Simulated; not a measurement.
Records of electronic-structure calculations.

The puckered SnTe bilayer (AB) between two gates. The cell holds 8 atoms: 4 Sn and 4 Te. Its edges and angles: a = 4.739 Å, b = 4.512 Å, c = 48.195 Å, α = 90.0°, β = 90.0°, γ = 90.0°. Regions: layer 1: puckered SnTe, 4 atoms (2 Sn and 2 Te); layer 2: puckered SnTe, 4 atoms (2 Sn and 2 Te). Vacuum lies along c. The calculation used plane-wave DFT, PBE-D3(BJ), built-in PAW (and 2 further levels or steps), with cutoff 420 eV, 16×16×1 k-mesh, Fermi-Dirac occupations, smearing width 0.02585 eV, 2 layers, stack puckered SnTe bilayer (AB), gates two, opposite, displacement field 0, PAW set soft 2, distance from the layer to a gate 5 Å in one of its runs. The gap with uncharged gates is 0.782 eV and the electrostatic distance between the gates is 7.66 Å. The geometric distance between the gates is 19.2 Å and the gap at 3.62 V/nm is 0.705 eV. It took 9 runs, 73 min in all on 4 threads of Arm Neoverse V1, shared host (the runs of this entry). The gap goes from 0.78 to 0.71 eV at 3.6 V/nm. The layers screen the field: the voltage is that of a vacuum gap 11.5 Å narrower than the real distance. The program's warnings: dispersion switch in reach and xc potential rough in thin density. Spin-orbit coupling is left out, which matters for the bands of elements this heavy.

[Hosts, paths, dates, database ids (printed as entryN), source tags and the programs' standing remarks are cut or masked in the printed files.]

[Maps of the electrostatic potential energy from the program leave out the sawtooth potential of an applied field or a dipole correction, so their vacuum need not be flat; planar profiles and work functions include it.]
